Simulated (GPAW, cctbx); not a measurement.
# Bonding in SrVO3 as X-rays see it

Question: by how much does bonding change the X-ray structure factors of SrVO3, how firmly does DFT give the change, and what does a routine refinement make of it?

The structure was built from the perovskite structure type, with a starting volume within about 10 % of a database entry's, and then relaxed; it need not be the stable form. All numbers below are calculated.

**1. Relax the structure**

The density hangs on the geometry, so cell and atoms are relaxed first, with the symmetry held. The cutoff is set higher than for the density because stress converges slowly with plane waves.

Settings: GPAW 26.7.0, PBE, 900 eV, 4×4×4 k-points, Fermi–Dirac width 0.05 eV, spin-polarised, BFGS to 0.03 eV/Å.

```text
cell
1.0
     3.969811741    0.000000000    0.000000000
     0.000000000    3.969811741    0.000000000
     0.000000000    0.000000000    3.969811741
Sr V O
1 1 3
Direct
0.000000000 0.000000000 0.000000000
0.500000000 0.500000000 0.500000000
0.000000000 0.500000000 0.500000000
0.500000000 0.000000000 0.500000000
0.500000000 0.500000000 0.000000000
```

```console
$ OMP_NUM_THREADS=1 mpirun -n 4 gpaw python run.py > gpaw.log
```

```text
BFGS:    0      -39.174757        0.836778
BFGS:    1      -39.203346        0.758765
BFGS:    2      -39.325880        0.079264
BFGS:    3      -39.327099        0.006126
cell  3.8778 3.8778 3.8778  90.00 90.00 90.00
volume 58.313 A^3, largest force 0.000 eV/A, largest stress 0.08 GPa
```

After 3 steps the volume has changed by -6.8 % and the energy by -0.152 eV; the largest stress left is 0.08 GPa. It took 53 s on 4 cores of Arm Neoverse V1 (shared host), peak memory 1.1 GiB.

Relaxed structure: Pm-3m (no. 221), a = 3.8778 Å, b = 3.8778 Å, c = 3.8778 Å, α = 90.00°, β = 90.00°, γ = 90.00°.

```
atom  mult.    x    y    z
 Sr1      1    0    0    0
  V1      1  1/2  1/2  1/2
  O1      3    0  1/2  1/2
```

**2. Density and charge transfer**

X-rays see the whole electron density, so the PAW density is rebuilt with its core regions. Subtracting spherical free atoms from the same code cancels the cores and leaves the deformation density Δρ, the part due to bonding.

Settings: PBE, 550 eV, 5×5×5 k-points, Fermi–Dirac width 0.05 eV, spin-polarised; primitive cell of 5 atoms.

```console
$ OMP_NUM_THREADS=1 mpirun -n 4 gpaw python run.py > gpaw.log
```

```text
|iter:   1|       0s |  -43.404091 | +0.22 |       |  +2.0053|
|iter:   2|       1s |  -41.703069 | -1.48 | -0.83 |  +1.9551|
|iter:   3|       1s |  -39.008329 | -0.60 | -0.89 |  +1.5360|
...
|iter:   9|       5s |  -38.784316c| -5.32 | -3.09 |  +0.7572|
|iter:  10|       6s |  -38.784321c| -6.18 | -3.77 |  +0.7610|
|iter:  11|       6s |  -38.784321c| -7.67c| -4.37c|  +0.7606|
```

```text
grid (42, 42, 42)  electrons 85.000  moved by bonding 1.223 e
deformation density beyond 0.5 A of the nuclei: max 0.225, min -0.168 e/A^3
atom        x       y       z   Voronoi charge  moment
Sr1    0.0000  0.0000  0.0000      0.296       0.00
V 2    0.5000  0.5000  0.5000      0.404       0.71
O 3    0.0000  0.5000  0.5000     -0.233      -0.00
O 4    0.5000  0.0000  0.5000     -0.233      -0.00
O 5    0.5000  0.5000  0.0000     -0.233      -0.00
mean inner potential of superposed free atoms 21.688 V
total magnetic moment 0.761 muB
```

Deformation density in a plane through the shortest contact of the V atom at the origin, in 0.01 e/Å³ (clipped at ±99); x from -1.6 to 3.5 Å, y from 2.4 down to -2.4 Å:

```text
 -4  -3   2   9  15  13  13   4  -2  -4  -4  -4  -3   0   6  16
 -4  -2   3  10   .   .  10   6  -1  -4  -5  -5  -3   1   9   .
 -4  -3   3  10   .   .  14   5  -2  -4  -4  -4  -3   0   7  12
 -2  -2  -1   6  14  16   9   1  -2  -2  -2  -2  -2  -2   3  12
  5   2  -3  -5  -3  -3  -4  -4   0   4   6   5   3  -2  -4  -3
 13  11   0  -6 -14   .  -6  -4   9  15   .  11  13   5  -6  -7
  .  20   5 -15   .   . -33  -3  13  11   .   .  21  10  -9   .
 13  11   0  -6 -14   .  -6  -4   9  15   .  11  13   5  -6  -7
  5   2  -3  -5  -3  -3  -4  -4   0   4   6   5   3  -2  -4  -3
 -2  -2  -1   6  14  16   9   1  -2  -2  -2  -2  -2  -2   3  12
 -4  -3   3  10   .   .  14   5  -2  -4  -4  -4  -3   0   7  12
 -4  -2   3  10   .   .  10   6  -1  -4  -5  -5  -3   1   9   .
 -4  -3   2   9  15  13  13   4  -2  -4  -4  -4  -3   0   6  16
```

Atoms in or within 0.15 Å of the plane: V (0.0, 0.0), O (1.9, 0.0), O (0.0, 1.9), O (0.0, -1.9) Å. Dots mark points within about 0.45 Å of a nucleus; large values next to them are atomic features.

O gains most (-0.23 e) and V loses most (+0.40 e); O is the most electronegative element, but the order of the others doesn't follow electronegativity. Such charges fall far short of formal ones, since overlapping free atoms already put density on their neighbours. Along the shortest contact from the V atom at the map's origin, V–O at 1.94 Å, Δρ is +0.08 e/Å³ at the midpoint and highest, +0.22, 1.32 Å from V (points within 0.5 Å of a nucleus left out): little sits at the middle, as in a polar contact, whose build-up shifts to the more electronegative atom. At the midpoints of other shortest contacts it is -0.01 (Sr–O, 2.74 Å), -0.02 (O–O, 2.74 Å) and -0.04 (Sr–V, 3.36 Å) e/Å³. Point values carry grid noise of about 0.01 e/Å³. The cell's moment is 0.76 μB; the largest inside an atomic sphere is 0.71 μB. The run needed 11 iterations, 12 s.

**3. From the density to structure factors**

The Fourier components of Δρ, added to those of the free atoms, give the static X-ray structure factors; the Mott–Bethe relation turns them into the Fourier components V of the potential that fast electrons feel.

```text
static structure factors of the conventional cell: F in electrons, V (Mott-Bethe) in volts
   h  k  l      d  |F| table  |F| free   |F| DFT   change   |V| free  |V| DFT  change %
   0  1  0  3.8778     6.879     6.962     6.763   -0.199     0.045    0.280    517.8
   0  1  1  2.7420    42.413    42.385    42.020   -0.364     6.274    6.489      3.4
   1  1  1  2.2388    28.428    28.384    29.271    0.887     4.183    3.833     -8.4
   0  2  0  1.9389    56.840    56.705    57.070    0.365     8.361    8.253     -1.3
   0  2  1  1.7342     7.728     7.786     7.766   -0.020     0.186    0.181     -2.6
   1  2  1  1.5831    34.986    34.978    34.817   -0.161     3.550    3.582      0.9
   0  2  2  1.3710    45.948    45.963    45.878   -0.085     5.768    5.780      0.2
   1  2  2  1.2926     7.953     7.949     8.019    0.070     0.125    0.134      7.4
   0  3  0  1.2926     7.953     7.949     7.873   -0.076     0.125    0.115     -8.0
   0  3  1  1.2263    30.712    30.715    30.726    0.011     2.634    2.633     -0.1
   1  3  1  1.1692    19.136    19.147    19.089   -0.058     2.133    2.140      0.3
   2  2  2  1.1194    39.757    39.801    39.696   -0.105     4.452    4.462      0.2
   0  3  2  1.0755     7.982     7.926     7.914   -0.012     0.084    0.083     -1.3
   1  3  2  1.0364    27.837    27.827    27.801   -0.025     2.125    2.127      0.1
```

The largest X-ray change is +0.89 e on 111, 3.1 % of |F|. For electrons V goes as (Z − F)/g², so a change of F counts against Z − F, which is small at low angle and wherever the atoms' terms cancel: |V| of 111 moves by -8.4 % (4.18 to 3.83 V) against +3.1 % in |F|. The tabulated Hartree–Fock atoms differ from the free DFT atoms by up to 0.14 e, so the choice of reference atom matters too.

**4. Which functional?**

The same geometry is run with other functionals, to see whether the bonding signal is larger than the spread between approximations. Free atoms are LDA for LDA and PBE otherwise; meta-GGAs and hybrids keep PBE cores. Any other changed setting is in the row's label.

```csv
run,ΔF 111 (e),ΔF 020 (e),ΔF 011 (e),q(O) (e),moved (e),time
PBE,+0.887,+0.365,-0.364,-0.233,1.223,12 s
LDA,+0.836,+0.320,-0.354,-0.225,1.159,11 s
revPBE,+0.907,+0.383,-0.364,-0.236,1.256,13 s
r2SCAN,+0.964,+0.418,-0.425,-0.266,1.360,25 s
PBE 300 eV,+0.647,+0.112,-0.291,-0.208,1.491,7.2 s
PBE 750 eV,+0.891,+0.370,-0.365,-0.234,1.215,15 s
PBE 2×2×2,+0.920,+0.349,-0.387,-0.246,1.252,8.7 s
PBE 150 eV (unsound),-0.818,-1.489,+0.140,-0.089,3.289,6 s
```

At the base's settings ΔF(111) spans +0.836 to +0.964 e, a spread of 14 % of the PBE value; over the three listed reflections the spread is at most 27 %, so the sign holds and the size hangs on the functional. The magnetic state differs between the runs (cell moments PBE 0.76, LDA 0.74, revPBE 0.76, r2SCAN 1.00, PBE 300 eV 0.76, PBE 750 eV 0.76, PBE 2×2×2 0.50 μB), and that enters the spread. The run marked unsound (cutoff far too low) misses ΔF(111) by 1.705 e. Times are from shared hosts.

**5. What a spherical-atom refinement makes of it**

Routine crystallography fits spherical atoms. To see the bias, intensities are simulated from tabulated atoms plus the DFT change ΔF, so that bonding alone can misfit (2720 reflections of the full sphere, merged to the counts below, to 0.45 Å, 0.5 % proportional noise plus counting noise, assumed isotropic U as listed, Δρ smeared by the mean U) and refined with cctbx over different ranges.

| range | data | R1 | GooF | U Sr1 (true 0.0054) | U V1 (true 0.0065) | U O1 (true 0.0088) | largest shift (Å) | Δρ max, min (e/Å³) |
| --- | --- | --- | --- | --- | --- | --- | --- | --- |
| all data | 98 | 0.0033 | 2.39 | 0.0054 | 0.0065 | 0.0087 | 0.0000 | 0.21, -0.25 |
| low resolution, d > 0.84 | 22 | 0.0052 | 4.90 | 0.0055 | 0.0067 | 0.0087 | 0.0000 | 0.15, -0.14 |
| high order, d < 0.75 | 70 | 0.0021 | 1.01 | 0.0054 | 0.0065 | 0.0087 | 0.0000 | 0.13, -0.11 |
| occupancies free, d > 0.7 | 33 | 0.0033 | 2.88 | 0.0054 | 0.0063 | 0.0101 | 0.0000 | 0.13, -0.08 |

With all data GooF is 2.39, so the misfit of spherical atoms stands above the noise; the top residual peak lies 0.00 Å from O and 1.94 Å from V, on the atom. No U is off by more than 3 s.u. at low resolution. Symmetry fixes every coordinate, so the shifts are zero by construction. With Sr1 held at 1 and the scale free, the other occupancies refine to V1 0.993(0.003) and O1 1.032(0.007), on sites that are all full: they absorb part of the misfit, and only ratios to the fixed site mean anything.

**6. Answer**

Bonding moves 1.22 e in the primitive cell of SrVO3 and changes the structure factors of the conventional cell in the table above by at most 0.89 e (111, 3.1 %). The shortest bond, V–O, has Δρ = +0.08 e/Å³ at its midpoint, low for a shared bond; with the charge transfer this is a polar contact. At the base's settings ΔF(111) spans +0.836 to +0.964 e, a spread of 14 % of the PBE value; over the three listed reflections the spread is at most 27 %, so the sign holds and the size hangs on the functional. With all data GooF is 2.39, so the misfit of spherical atoms stands above the noise. Limits: static density, frozen cores, no spin–orbit coupling; a ferromagnetic start is the only order tried, and the real ground state may be antiferromagnetic or insulating; no Hubbard U on V.

[Outputs are excerpts: Python notices, other lines and further rows are left out; steps that failed or that the build refused (PBEsol, TPSS) are not shown.]

[Logs are printed without paths, hosts, clocks, repeated set-up lines and the standing remarks that a program may print on its own settings, such as how far it seeks lower states.]
